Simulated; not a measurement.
## HfSeS (1T monolayer (Janus)): converging the G0W0 gap

Aim: see how the G0W0 gap of HfSeS (1T monolayer (Janus)) on PBE moves with empty bands and screening cutoff, and what each rung costs.

Main program and level: unnamed code; G0W0 on PBE, plane waves, PAW; PAW set soft_1.

### 1. Starting point

The cell holds 3 atoms: 1 Hf, 1 S and 1 Se. Cell: a = 3.718 Å, b = 3.718 Å, c = 29.200 Å, α = 90.0°, β = 90.0°, γ = 120.0°. Vacuum lies along c.

Structure file:

```cif
data_structure
_symmetry_space_group_name_H-M 'P 1'
_symmetry_Int_Tables_number 1
_cell_length_a 3.7179
_cell_length_b 3.7179
_cell_length_c 29.2000
_cell_angle_alpha 90.000
_cell_angle_beta 90.000
_cell_angle_gamma 120.000
_cell_volume 349.56
loop_
_atom_site_label
_atom_site_type_symbol
_atom_site_fract_x
_atom_site_fract_y
_atom_site_fract_z
_atom_site_occupancy
Hf1 Hf 0.00000 0.00000 0.50403 1
S2 S 0.33333 0.66667 0.55154 1
Se3 Se 0.66667 0.33333 0.44846 1
```

The structure was relaxed with PBE. The runs that relaxed it are not among those shown. Spin-orbit coupling is left out unless a step names it. The Coulomb interaction is cut off across the vacuum.

### 2. 111 empty bands, screening to 27 eV

Now the one-shot GW correction: screening in the RPA, then the self-energy of the levels asked for. This step takes PAW set soft_1 files.

input.yaml reads:

```yaml
crystal:
  lattice:
    - [3.7179336026, 0.0, 0.0]
    - [-1.8589668013, 3.2198249494, 0.0]
    - [0.0, 0.0, 29.2]
  atoms:
    - { symbol: Hf, position: [0.0, 0.0, 0.5040334804] }
    - { symbol: S, position: [0.3333333333, 0.6666666667, 0.5515380749] }
    - { symbol: Se, position: [0.6666666667, 0.3333333333, 0.4484619251] }
  periodic: [true, true, false]
kpoints:
  mp_grid: { grid: [6, 6, 1] }
hamiltonian:
  xc: pbe
  pseudopotentials: { kind: paw, paw: { folder: soft_1 } }
scf:
  occupations: { method: fixed }
gw:
  n_empty_bands: 111
  ecut_chi: 27.0
  qp_bands: [v2, c2]
  qp_kpoints: band_edges
  screening: { model: contour_deformation }
```

On the command line:

```
> dft run input.yaml --threads 4 --pin off --max-ram 17510MiB --backend cpu --events-out ev --progress --plain --runs-dir out
```

Numbers of over 12 decimals in the logs are rounded to 6 here.

Output:

```text
Engine: dft, aarch64-unknown-linux-gnu
Pseudopotentials: kind: paw
Pseudopotential: Hf, paw, valence charge 26, recommended cutoff 420 eV (normal), soft_1/Hf.paw
Pseudopotential: S, paw, valence charge 6, recommended cutoff 420 eV (normal), soft_1/S.paw
Pseudopotential: Se, paw, valence charge 16, recommended cutoff 420 eV (normal), soft_1/Se.paw
Functional definition: PBE
  parameter kappa = 0.804
  parameter beta = 0.066725
  exchange = pbe_x(kappa = kappa, mu = beta*pi^2/3)
  correlation = pbe_c(beta = beta)
Crystal: 3 atoms, lattice volume = 349.556 Å³
Basis set: ecut = 420 eV, 6865 PW (Γ)
Bands: 29, of which v1, the nominal top of the filled ones, is band 24 counted from 1 (23 counted from 0)
Symmetry: 6 space group operations
Space group: P3m1 (ITA 156), of the structure as read, at distance tolerance 7.0e-5 Å
k-points: 7 of 36 (time reversal used)
Non-local potential: Hf, projectors of the file, l = 0: 3, l = 1: 2, l = 2: 2, l = 3: 3
Non-local potential: S, projectors of the file, l = 0: 2, l = 1: 2, l = 2: 1
Non-local potential: Se, projectors of the file, l = 0: 2, l = 1: 2, l = 2: 3, l = 3: 1
PAW form: soft (Blöchl's): semilocal exchange-correlation on the pseudo side does not see the compensation charge
PAW one-centre angular grid: Hf, 590 points (default); XC on 64 Gauss nodes
PAW one-centre angular grid: S, 110 points (default); XC on 64 Gauss nodes
PAW one-centre angular grid: Se, 590 points (default); XC on 64 Gauss nodes
Initial density: superposition of atomic densities (neutral atoms: chi_scale 0, normalization atom)
Initial wavefunctions: pseudopotential atomic-orbital guess
Functional: x = pbe(κ = 0.804, μ = 0.219515), c = pbe(β = 0.066725)
SCF iter   1: F=—  HF=-22098.471166 eV  |F-HF|=—  |Δ(HF+E_count)|=         —  Δρ=2.16e-2  dr2=2.71e0  ethr=3.10e-3  ⟨swp⟩=6.7  Hψ=928  notcnv=0  defer=19
preconditioner: auto → Resta (q_TF=auto, 1.960 Å⁻¹)  ε∞=1.8  [insulator: Δε(μ)=1.671 eV  Ē_g=11.834 eV  n_scr=24 (ndim 8)  ℏωp=10.9 eV  f_vac=0.770  ε∞_Penn≈1.8  vacuum switching on, ρ_ref=1.0e-2 e/Å³]
SCF iter   2: F=—  HF=-22097.785603 eV  |F-HF|=—  |Δ(HF+E_count)|=   6.86e-1  Δρ=9.05e-3  dr2=4.46e-1  ethr=3.10e-3  ⟨swp⟩=4.9  Hψ=491  notcnv=0  defer=19
SCF iter   3: F=—  HF=-22097.718932 eV  |F-HF|=—  |Δ(HF+E_count)|=   6.67e-2  Δρ=5.08e-3  dr2=1.32e-1  ethr=9.30e-4  ⟨swp⟩=4.0  Hψ=410  notcnv=0  defer=20
SCF iter   4: F=—  HF=-22097.712599 eV  |F-HF|=—  |Δ(HF+E_count)|=   6.33e-3  Δρ=2.51e-3  dr2=7.17e-2  ethr=2.76e-4  ⟨swp⟩=3.7  Hψ=366  notcnv=0  defer=21
SCF iter   5: F=—  HF=-22097.707952 eV  |F-HF|=—  |Δ(HF+E_count)|=   4.65e-3  Δρ=1.34e-3  dr2=1.24e-2  ethr=1.49e-4  ⟨swp⟩=4.0  Hψ=342  notcnv=0  defer=21
SCF iter   6: F=—  HF=-22097.707468 eV  |F-HF|=—  |Δ(HF+E_count)|=   4.84e-4  Δρ=5.57e-4  dr2=1.90e-3  ethr=2.59e-5  ⟨swp⟩=3.0  Hψ=325  notcnv=0  defer=21
SCF iter   7: F=—  HF=-22097.707605 eV  |F-HF|=—  |Δ(HF+E_count)|=   1.36e-4  Δρ=1.44e-4  dr2=7.07e-5  ethr=3.95e-6  ⟨swp⟩=3.1  Hψ=347  notcnv=0  defer=21
SCF iter   8: F=—  HF=-22097.707625 eV  |F-HF|=—  |Δ(HF+E_count)|=   2.08e-5  Δρ=4.11e-5  dr2=6.64e-6  ethr=1.47e-7  ⟨swp⟩=2.9  Hψ=405  notcnv=0  defer=21
SCF iter   9: F=—  HF=-22097.707628 eV  |F-HF|=—  |Δ(HF+E_count)|=   2.46e-6  Δρ=6.79e-6  dr2=1.29e-7  ethr=1.38e-8  ⟨swp⟩=3.0  Hψ=367  notcnv=0  defer=21
SCF iter  10: F=-22097.707628 eV  HF=-22097.707628 eV  |F-HF|=6.09e-9  |Δ(HF+E_count)|=   4.03e-8  Δρ=4.03e-6  dr2=3.31e-8  ethr=2.08e-10  ⟨swp⟩=19.3  Hψ=1185  notcnv=0
SCF 1 converged in 10 iterations: F = -22097.707628 eV  dr2 = 3.31e-8
  greatest PAW one-centre occupation: 1.000 electrons in one spin orbital (limit 2), on the Se atom at site 2 (counted from 0), in its partial waves of l = 2
NSCF: frozen V_eff on 7 k-points
G₀W₀ screening: q 1/7
[... further progress lines ...]
SCF converged after 10 iterations
Free energy (F): -22097.707628 eV
Harris-Foulkes:  -22097.707628 eV  (|F-HF|=6.09e-9)
Internal energy: -22097.707628 eV  (E = F + TS)
E sigma→0 (E₀):  -22097.707628 eV
Fermi energy:    -5.813362 eV
--- Per-component energies (eV) ---
  E_band       = -1308.353091
  E_kinetic    = 620.225181
  E_local      = -115067.893206  (includes V_loc(G=0)·N_el)
  E_nonlocal   = -259.538738
  E_hartree    = 57040.795071
  E_xc         = -439.739492
  E_vxc        = -426.743066  (∫ρ·V_xc dr)
  E_paw        = -10435.666116  (= ΣΔE_a)
  E_vpaw       = -256.008783  (= ΣTr[D̂ρ^β])
  E_aug_tail   = -0.000294  (compensation charges beyond the density's cutoff)
  E_ewald      = 46444.109967
  E_smearing   = -0.000000  (= −TS)
  E_closure    = 0.000000  (closes the sum)
  Σ components = -22097.707628   (vs F -22097.707628, Δ=0.00e0)
--- Band table (eV; the first three rows and the last of 7) ---
  k-point 0: bands = [... 20 lower, -8.6576, -6.9589, -5.8134, -5.8134, -4.1931, -4.1931, -3.5630, -1.2544, ... 1 higher]
  k-point 1: bands = [... 20 lower, -8.5445, -7.4364, -6.5631, -6.4226, -4.3250, -3.4335, -3.0066, -1.5181, ... 1 higher]
  k-point 2: bands = [... 20 lower, -8.5544, -8.4591, -6.9656, -6.8886, -4.7992, -2.6526, -2.4566, -0.7461, ... 1 higher]
  k-point 6: bands = [... 20 lower, -9.2790, -8.0045, -7.9051, -7.8104, -3.5050, -2.8984, -2.6150, -0.6564, ... 1 higher]
--- G₀W₀: contour deformation, 7 samples at zero and on the imaginary axis and 2 off it, 36 q-points, 111 empty bands' worth ---
  eigenvalues of the whole cell's RPA ε∞ on this k-mesh (on a slab, of 1 + 4πα/V) = 1.1619, 3.9081, 3.9081; static W/v taken at q = 0 is 0.471830
  bands read: the sum over 135 bands ends inside a degenerate multiplet in 1 slot, whose members it reads at an even weight; the widest, k=0: bands 135 to 136 (counted from 1) at 1/2 each
  gw.qp_kpoints: band_edges: 6 of 7 stored k-points solved, in 1 pass; an edge of the gap read off the rows below is read off those points alone
    valence top: of the k-points left out ik 5 came nearest to being solved in a further pass, in band 24 (counted from 1, as in the quasiparticle table): it holds the edge there only if its correction is more favourable than any solved in that band by at least 1.489 eV; those differ by 0.175 eV
    conduction bottom: of the k-points left out ik 5 came nearest to being solved in a further pass, in band 25 (counted from 1, as in the quasiparticle table): it holds the edge there only if its correction is more favourable than any solved in that band by at least 0.868 eV; those differ by 0.135 eV
    ik  band        ε_KS         Σx   Σc(E_QP)       V_xc       Z   E_QP_lin       E_QP  E_QP is
     0    23     -5.8134   -18.0344     1.9715   -16.0558  0.7326    -5.8205    -5.8205  root
     0    24     -5.8134   -18.0344     1.9715   -16.0558  0.7326    -5.8205    -5.8205  root
     0    25     -4.1931   -10.7641    -4.0369   -15.8367  0.7235    -3.0921    -3.1574  root
     0    26     -4.1931   -10.7641    -4.0369   -15.8367  0.7235    -3.0921    -3.1574  root
     1    23     -6.5631   -17.3715     2.3771   -14.8189  0.7185    -6.7400    -6.7386  root
     1    24     -6.4226   -17.4685     1.8764   -15.5490  0.7250    -6.4658    -6.4657  root
     1    25     -4.3250   -10.4065    -3.8378   -15.2249  0.7258    -3.2888    -3.3443  root
     1    26     -3.4335   -11.2579    -4.1403   -16.4395  0.7080    -2.3235    -2.3923  root
     2    23     -6.9656   -17.5654     2.5117   -14.8708  0.7100    -7.1501    -7.1485  root
     2    24     -6.8886   -17.6853     2.2611   -15.2973  0.7180    -7.0161    -7.0154  root
     2    25     -4.7992   -10.0291    -3.5475   -14.4919  0.7307    -3.8405    -3.8839  root
     2    26     -2.6526   -11.2976    -4.7940   -17.1956  0.6921    -1.4736    -1.5485  root
     3    23     -7.3645   -17.5023     2.6816   -14.5731  0.7030    -7.6156    -7.6121  root
     3    24     -6.9329   -17.9085     2.4413   -15.3092  0.7177    -7.0919    -7.0908  root
     3    25     -4.9598   -10.1838    -3.3891   -14.4737  0.7310    -4.0180    -4.0590  root
     3    26     -2.3405   -11.6403    -5.1302   -17.9299  0.6897    -1.0903    -1.1810  root
     4    23     -7.3659   -17.2686     2.2348   -14.9170  0.7020    -7.4833    -7.4827  root
     4    24     -6.6630   -17.7485     2.4703   -15.1223  0.7156    -6.8200    -6.8190  root
     4    25     -3.9490   -10.3241    -4.0622   -15.3674  0.7166    -2.9092    -2.9679  root
     4    26     -3.5255   -10.6843    -3.8311   -15.4846  0.7135    -2.4985    -2.5564  root
     6    23     -7.9051   -17.6013     2.9918   -14.3259  0.6921    -8.1929    -8.1886  root
     6    24     -7.8104   -17.7691     2.7456   -14.8416  0.6866    -7.9940    -7.9922  root
     6    25     -3.5050   -10.1811    -4.4898   -15.6958  0.7140    -2.4128    -2.4801  root
     6    26     -2.8984   -11.0285    -4.4183   -16.4964  0.6999    -1.7721    -1.8489  root
```

The job ended after 28 s (4 threads of Arm Neoverse V2, shared host; peak memory 1.2 GiB).

This step gave:

```
bands summed                                 : 135
plane waves in the screening matrix          : 127
q-points in the mesh                         : 36
G0W0 gap on the mesh                         : 1.762 eV
k of the valence top                         : 0, 0, 0
k of the conduction bottom                   : 0, -0.5, 0
starting gap on the mesh                     : 0.8536 eV
Z at the valence top                         : 0.7326
Z at the conduction bottom                   : 0.7310
least direct G0W0 gap on the computed points : 2.663 eV
```

The gap on the mesh goes from 0.85 eV to 1.76 eV, a correction of +0.91 eV. Between the two edge states, bare exchange in place of the xc potential would open the gap by 6.27 eV, and correlation takes back 5.36 eV.

### 3. 314 empty bands, screening to 54 eV

Bands and screening cutoff are moved together, since each hides the error of the other.

Changes to input.yaml since step 2:

```diff
@@ -18,4 +18,4 @@
 gw:
-  n_empty_bands: 111
-  ecut_chi: 27.0
+  n_empty_bands: 314
+  ecut_chi: 54.0
   qp_bands: [v2, c2]
```

Output:

```text
[...]
Crystal: 3 atoms, lattice volume = 349.556 Å³
Basis set: ecut = 420 eV, 6865 PW (Γ)
Bands: 29, of which v1, the nominal top of the filled ones, is band 24 counted from 1 (23 counted from 0)
Symmetry: 6 space group operations
[...]
k-points: 7 of 36 (time reversal used)
[...]
SCF iter   1: F=—  HF=-22098.471166 eV  |F-HF|=—  |Δ(HF+E_count)|=         —  Δρ=2.16e-2  dr2=2.71e0  ethr=3.10e-3  ⟨swp⟩=6.7  Hψ=928  notcnv=0  defer=19
[...]
SCF iter  10: F=-22097.707628 eV  HF=-22097.707628 eV  |F-HF|=6.09e-9  |Δ(HF+E_count)|=   4.03e-8  Δρ=4.03e-6  dr2=3.31e-8  ethr=2.08e-10  ⟨swp⟩=19.3  Hψ=1185  notcnv=0
SCF 1 converged in 10 iterations: F = -22097.707628 eV  dr2 = 3.31e-8
[...]
NSCF: frozen V_eff on 7 k-points
WARN: eigensolver did not converge (k=6): 2 band(s) unlocked after 6 eigensolves, warm-restarted (20 sweeps on the last) at ethr=5.75e-12 eV (storage-precision floor; scheduled 1.00e-12 eV) (lowest unlocked band 341, counted from 0; max residual 5.17e-3 eV among the unlocked bands, 5.17e-3 eV over every band; other slots of this pass that fall short are told together in one closing line; warning suppressed until the next SCF loop or pass starts)
G₀W₀ screening: q 1/7
[... further progress lines ...]
SCF converged after 10 iterations
Free energy (F): -22097.707628 eV
[...]
Internal energy: -22097.707628 eV  (E = F + TS)
E sigma→0 (E₀):  -22097.707628 eV
Fermi energy:    -5.813362 eV
[...]
--- Band table (eV; the first three rows and the last of 7) ---
  k-point 0: bands = [... 20 lower, -8.6576, -6.9589, -5.8134, -5.8134, -4.1931, -4.1931, -3.5630, -1.2544, ... 1 higher]
  k-point 1: bands = [... 20 lower, -8.5445, -7.4364, -6.5631, -6.4226, -4.3250, -3.4335, -3.0066, -1.5181, ... 1 higher]
  k-point 2: bands = [... 20 lower, -8.5544, -8.4591, -6.9656, -6.8886, -4.7992, -2.6526, -2.4566, -0.7461, ... 1 higher]
  k-point 6: bands = [... 20 lower, -9.2790, -8.0045, -7.9051, -7.8104, -3.5050, -2.8984, -2.6150, -0.6564, ... 1 higher]
[...]
band pass: the eigensolver left bands unlocked in 1 slot; of largest residual, k=6: 1 band unlocked, the lowest band 342 (counted from 1), max residual 1.72e-3 eV over all its bands; `*` marks the rows of those k-points, and any row can be off: every row's sums read bands of every k-point
[...]
0    23     -5.8134   -18.0344     1.6634   -16.0558  0.7231    -6.1325    -6.1286  root
     0    24     -5.8134   -18.0344     1.6634   -16.0558  0.7231    -6.1325    -6.1286  root
     0    25     -4.1931   -10.7641    -4.3422   -15.8367  0.7156    -3.4347    -3.4627  root
     0    26     -4.1931   -10.7641    -4.3422   -15.8367  0.7156    -3.4347    -3.4627  root
     1    23     -6.5631   -17.3715     2.1189   -14.8189  0.7095    -7.0056    -6.9968  root
     1    24     -6.4226   -17.4685     1.5822   -15.5490  0.7163    -6.7648    -6.7599  root
     1    25     -4.3250   -10.4065    -4.1312   -15.2249  0.7180    -3.6137    -3.6377  root
     1    26     -3.4335   -11.2579    -4.4550   -16.4395  0.6992    -2.6795    -2.7070  root
[...]
4    23     -7.3659   -17.2686     1.9709   -14.9170  0.6937    -7.7527    -7.7466  root
     4    24     -6.6630   -17.7485     2.2062   -15.1223  0.7064    -7.0912    -7.0830  root
     4    25     -3.9490   -10.3241    -4.3593   -15.3674  0.7086    -3.2396    -3.2650  root
     4    26     -3.5255   -10.6843    -4.1270   -15.4846  0.7055    -2.8275    -2.8523  root
     6    23     -7.9051   -17.6013     2.7654   -14.3259  0.6838    -8.4297    -8.4151  root *
     6    24     -7.8104   -17.7691     2.5040   -14.8416  0.6774    -8.2458    -8.2339  root *
     6    25     -3.5050   -10.1811    -4.7985   -15.6958  0.7063    -2.7597    -2.7888  root *
     6    26     -2.8984   -11.0285    -4.7296   -16.4964  0.6912    -2.1267    -2.1601  root *
```

Run time: 2.3 min. Hardware: 4 threads; peak memory 3.1 GiB.

Numbers from this step:

```
bands summed                                 : 338
plane waves in the screening matrix          : 299
q-points in the mesh                         : 36
G0W0 gap on the mesh                         : 1.794 eV
k of the valence top                         : 0, 0, 0
k of the conduction bottom                   : 0, -0.5, 0
starting gap on the mesh                     : 0.8536 eV
Z at the valence top                         : 0.7231
Z at the conduction bottom                   : 0.7232
least direct G0W0 gap on the computed points : 2.666 eV
```

Against the run with 6×6×1 mesh, 111 empty bands, screening to 27 eV, PAW set soft_1 files, the gap moves by +0.03 eV.

### 4. 677 empty bands, screening to 90 eV

Changes to input.yaml since step 3:

```diff
@@ -17,5 +17,6 @@
   occupations: { method: fixed }
+  convergence: { dr2_threshold: 1.0e-10 }
 gw:
-  n_empty_bands: 314
-  ecut_chi: 54.0
+  n_empty_bands: 677
+  ecut_chi: 90.0
   qp_bands: [v2, c2]
```

Output:

```text
[...]
Crystal: 3 atoms, lattice volume = 349.556 Å³
Basis set: ecut = 420 eV, 6865 PW (Γ)
Bands: 29, of which v1, the nominal top of the filled ones, is band 24 counted from 1 (23 counted from 0)
Symmetry: 6 space group operations
[...]
k-points: 7 of 36 (time reversal used)
[...]
1    26     -3.4335   -11.2579    -4.6346   -16.4395  0.6949    -2.8722    -2.8865  root
[...]
6    23     -7.9051   -17.6013     2.5872   -14.3259  0.6798    -8.6212    -8.5932  root
     6    24     -7.8104   -17.7691     2.3126   -14.8416  0.6729    -8.4519    -8.4252  root
     6    25     -3.5050   -10.1811    -4.9523   -15.6959  0.7032    -2.9252    -2.9426  root
     6    26     -2.8984   -11.0285    -4.9080   -16.4964  0.6862    -2.3204    -2.3385  root
[key lines of the parts left out:]
SCF converged after 14 iterations
Free energy (F): -22097.707628 eV
Fermi energy:    -5.813366 eV
```

Wall time 12 min (4 threads); peak memory 8.4 GiB.

This step gave:

| Item | Value |
| --- | --- |
| bands summed | 701 |
| plane waves in the screening matrix | 651 |
| G0W0 gap on the mesh | 1.892 eV |
| k of the valence top | 0, 0, 0 |
| k of the conduction bottom | 0, -0.5, 0 |
| starting gap on the mesh | 0.8536 eV |
| least direct G0W0 gap on the computed points | 2.755 eV |

Against the run with 6×6×1 mesh, 314 empty bands, screening to 54 eV, PAW set soft_1 files, the gap moves by +0.10 eV.

(Continued in part 2 of 2.)

[Paths, hosts, dates, memory and timing lines, banners, echoed tables and standing remarks are left out of the program output.]

[Logs are printed without paths, hosts, clocks, repeated set-up lines and the standing remarks that a program may print on its own settings, such as how far it seeks lower states.]

[Runs of the session that timed out or met a known fault of the program may be left out.]

[Cells called generated may have been cut or substituted from an entry of the Crystallography Open Database or the Materials Project.]

[Hosts, paths, dates, database ids (printed as entryN), source tags and the programs' standing remarks are cut or masked in the printed files.]
